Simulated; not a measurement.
# Band gap of Ge3H (hydrogen-terminated (001) film, symmetric dihydride, 12 layers) from density functionals to GW, part 2 of 2

What gap does each level of theory give for Ge3H (hydrogen-terminated (001) film, symmetric dihydride, 12 layers), and in what time?

Density functionals, hybrids and G0W0, plane waves, PAW. Known limits of the many-body steps: finite bands, screening cutoff and k mesh; no spin-orbit coupling in G0W0.

So far. Step 4 (HSE06 on the 6×6×1 mesh): Over mesh and listed points the gap is 1.426 eV, from k = Γ to k = (0.000, 0.500, 0.000). The least direct gap found is 1.432 eV, at k = Γ. HSE06 against PBEsol: 1.426 − 0.663 = +0.763 eV. Mesh, set of files and cutoff are the same, but the conduction bottom lies at another k point, so this need not be the shift of one pair of states. The program's warnings for this run: metallic iterate.

In doubt: masses and optical values from hybrid runs of this build are listed as unsure, which bears on the screening that GW takes from such a start.

## 6. G0W0@HSE06, 4×4×1 mesh, 635 empty bands, screening to 45 eV, PAW set soft_1 files

This step: G0W0 on HSE06, plane waves, PAW; PAW set soft_1.

File input.yaml:

```yaml
crystal:
  lattice:
    - [4.000810168, 0.0, 0.0]
    - [0.0, 4.000810168, 0.0]
    - [0.0, 0.0, 57.9]
  atoms:
    - { symbol: Ge, position: [0.0, 0.0, 0.366173649] }
    - { symbol: Ge, position: [1.0, 0.5, 0.3900647098] }
    - { symbol: Ge, position: [0.5, 0.5, 0.4144551672] }
    - { symbol: Ge, position: [0.5, 1.0, 0.4388543151] }
    - { symbol: Ge, position: [0.0, 0.0, 0.4633043648] }
    - { symbol: Ge, position: [1.0, 0.5, 0.4877660113] }
    - { symbol: Ge, position: [0.5, 0.5, 0.5122339887] }
    - { symbol: Ge, position: [0.5, 1.0, 0.5366956352] }
    - { symbol: Ge, position: [0.0, 0.0, 0.5611456849] }
    - { symbol: Ge, position: [1.0, 0.5, 0.5855448328] }
    - { symbol: Ge, position: [0.5, 0.5, 0.6099352902] }
    - { symbol: Ge, position: [0.5, 1.0, 0.633826351] }
    - { symbol: H, position: [0.3048298095, 1.0, 0.3500164872] }
    - { symbol: H, position: [0.6951701905, 1.0, 0.3500164872] }
    - { symbol: H, position: [0.1951701905, 1.0, 0.6499835128] }
    - { symbol: H, position: [0.8048298095, 0.0, 0.6499835128] }
  periodic: [true, true, false]
kpoints:
  mp_grid: { grid: [4, 4, 1] }
hamiltonian:
  xc: hse06
  pseudopotentials: { kind: paw, paw: { folder: soft_1 } }
scf:
  occupations: { method: fixed }
gw:
  n_empty_bands: 635
  ecut_chi: 45
  qp_bands: [v4, c4]
  qp_kpoints: band_edges
  screening: { model: contour_deformation }
```

Command:

```console
$ dft run input.yaml --threads 3 --pin off --max-ram 92160MiB --backend cuda --events-out ev --progress --plain --runs-dir out --devices 1 --max-vram 13GiB
```

Numbers of over 12 decimals in the logs are rounded to 6 here.

Output:

```text
GPUs: using 1 of 1 available (devices: 1).
[...]
GPU FFT provider: cuFFT
GPU libraries: cuBLAS 13.8.2, cuFFT 12.4.0, cuSOLVER 12.3.4
Crystal: 16 atoms, lattice volume = 926.775 Å³
Basis set: ecut = 420 eV, 18137 PW (Γ)
Bands: 104, of which v1, the nominal top of the filled ones, is band 86 counted from 1 (85 counted from 0)
Symmetry: 8 space group operations
[...]
k-points: 9 of 16
[...]
0    89     -3.1382   -10.2730    -3.1351   -13.8011  0.7828    -2.7420    -2.7451  root
     0    90     -2.9070    -7.2223    -3.3723   -10.7551  0.7799    -2.7460    -2.7465  root
[...]
8    87     -2.8281    -7.1080    -3.3216   -10.4974  0.7848    -2.7603    -2.7604  root
     8    88     -2.8281    -7.1080    -3.3216   -10.4974  0.7848    -2.7603    -2.7604  root
     8    89     -2.7393    -7.1890    -3.3461   -10.6001  0.7850    -2.6742    -2.6743  root
     8    90     -2.7393    -7.1890    -3.3461   -10.6001  0.7850    -2.6742    -2.6743  root
[key lines of the parts left out:]
Free energy (F): -51612.366978 eV
Fermi energy:    -4.714337 eV
```

Wall time 7.3 min (1 × NVIDIA H100 80GB HBM3 (shared by 6 runs) with 3 threads of AMD EPYC 7R13 (Zen 3), shared host); peak memory 5.6 GiB.

Numbers from this step:

| Item | Value |
| --- | --- |
| bands summed | 721 |
| plane waves in the screening matrix | 587 |
| G0W0 gap over the corrected points | 1.392 eV |
| k of the valence top | 0, 0, 0 |
| k of the conduction bottom | 0, 0, 0 |
| starting gap on the mesh | 1.456 eV |
| Z at the valence top | 0.7792 |
| Z at the conduction bottom | 0.7834 |
| least direct G0W0 gap over the corrected points | 1.392 eV |

Over 6 of 9 irreducible mesh points the G0W0 gap is 1.392 eV, direct, at k = Γ. The HSE06 gap of this run on the mesh is 1.456 eV. Other states bound it: the two that bound the G0W0 gap lie 1.518 eV apart in HSE06, so state for state the correction is 1.392 − 1.518 = −0.126 eV, while gap against gap it is 1.392 − 1.456 = −0.064 eV. G0W0@HSE06 against G0W0@PBEsol with 638 bands (a further run, in the table below): 1.392 − 0.964 = +0.428 eV. The runs also differ in empty bands (552 and 635) and screening cutoff (eV) (41 and 45), so how much of this comes from the start alone is not known. The program's warnings for this run: metallic iterate.

## 7. All levels together

Each gap is the least one over the points named; times are wall times on shared hosts, not benchmarks. A G0W0 time includes the run's own self-consistent start. Runs with listed points see these and the mesh alone, so an edge that moves elsewhere is missed. Rows marked * are further runs, not shown as steps, whose inputs differ from the G0W0 step on the same start in the columns given; solver thresholds can differ too. Symmetry makes (0.000, 0.500, 0.000) and (0.000, -0.500, 0.000) one point.

```
       level   mesh       files, cutoff  bands summed, screening                          points  gap (eV)  valence top       conduction bottom  least direct gap (eV)     time
      PBEsol  6×6×1  soft_1 PAW, 420 eV                        -                   mesh and path     0.663            Γ                       Γ                  0.663     19 s
  PBEsol+SOC  6×6×1  soft_1 PAW, 420 eV                        -          mesh and listed points     0.584            Γ                       Γ                  0.584     18 s
       HSE06  6×6×1  soft_1 PAW, 420 eV                        -          mesh and listed points     1.426            Γ   (0.000, 0.500, 0.000)                  1.432  3.9 min
G0W0@PBEsol*  4×4×1  soft_1 PAW, 420 eV               638, 41 eV  6 of 9 irreducible mesh points     0.964            Γ                       Γ                  0.964     59 s
 G0W0@PBEsol  4×4×1  soft_1 PAW, 420 eV              1452, 75 eV  6 of 9 irreducible mesh points     1.097            Γ  (0.000, -0.500, 0.000)                  1.122  2.2 min
  G0W0@HSE06  4×4×1  soft_1 PAW, 420 eV               721, 45 eV  6 of 9 irreducible mesh points     1.392            Γ                       Γ                  1.392  7.3 min
```

## 8. Results

| Property | Result |
| --- | --- |
| PBEsol, over mesh and path | 0.663 eV |
| PBEsol+SOC, over mesh and listed points | 0.584 eV |
| HSE06, over mesh and listed points | 1.426 eV |
| G0W0@PBEsol (1452 bands, 4×4×1), over 6 of 9 irreducible mesh points | 1.097 eV |
| G0W0@HSE06, over 6 of 9 irreducible mesh points | 1.392 eV |
| known limits | finite bands, screening cutoff and k mesh; no spin-orbit coupling in G0W0 |

In words: The rows run from 0.584 eV (PBEsol+SOC) to 1.426 eV (HSE06). They differ in mesh, bands and screening cutoff of G0W0 and the points over which the gap was sought as well as in level, so only pairs that share these are like for like. PBEsol+SOC against PBEsol: 0.584 − 0.663 = −0.079 eV, with the same mesh, set of files (read in its fully relativistic form for the spin-orbit run) and cutoff, and both edges at the same k points. The spin-orbit run sees mesh and listed points alone, so its gap is an upper bound: the coupling can move an edge off these points, and the change over the zone, its sign included where it is small, is not known. G0W0@PBEsol (1452 bands, 4×4×1) moves the gap of its own start on the mesh by 1.097 − 0.655 = +0.442 eV, with other states at the edges (they lie 0.714 eV apart at the start). Both edges that PBEsol shows over mesh and path lie at k points where levels were corrected. G0W0 has the conduction bottom at another k point than that. Levels at other points were not corrected, so a lower G0W0 gap elsewhere in the zone is not ruled out. G0W0@HSE06 moves the gap of its own start on the mesh by 1.392 − 1.456 = −0.064 eV, with other states at the edges (they lie 1.518 eV apart at the start). Both edges that HSE06 shows over mesh and listed points lie at k points where levels were corrected. G0W0 has the conduction bottom at another k point than that. Levels at other points were not corrected, so a lower G0W0 gap elsewhere in the zone is not ruled out. What spin-orbit coupling does to the G0W0 levels was not computed, so no sum with the G0W0 gap is formed. For G0W0@PBEsol: from 638 bands and 41 eV to 1452 bands and 75 eV the gap moves by 1.097 − 0.964 = +0.133 eV; bands and screening cutoff rise together, so their parts are not told apart. The states that bound the gap change along the series, so no limit is drawn and it is not known. The other G0W0 rows are shown at one basis each (721 bands), so their distance from the limit is not known here. For G0W0@PBEsol (1452 bands, 4×4×1): the program's warnings for this run: eigensolver not converged; metallic iterate. For G0W0@HSE06: the program's warnings for this run: metallic iterate. For the further run with 638 bands on the 4×4×1 mesh, the program warns: metallic iterate. The G0W0 runs are scalar-relativistic. No pair of G0W0 runs that differ in the mesh alone is shown (4×4×1 is a supercell whose nearest images lie 16 Å apart), so the error from the mesh is not known here. G0W0 is shown with one set of atomic data (soft_1 PAW), so the error from the files is not known here.

[Paths, hosts, dates, memory and timing lines, banners, echoed tables and standing remarks are left out of the program output.]

[Logs are printed without paths, hosts, clocks, repeated set-up lines and the standing remarks that a program may print on its own settings, such as how far it seeks lower states.]

[Runs of the session that timed out or met a known fault of the program may be left out.]

[Cells called generated may have been cut or substituted from an entry of the Crystallography Open Database or the Materials Project.]

[Hosts, paths, dates, database ids (printed as entryN), source tags and the programs' standing remarks are cut or masked in the printed files.]
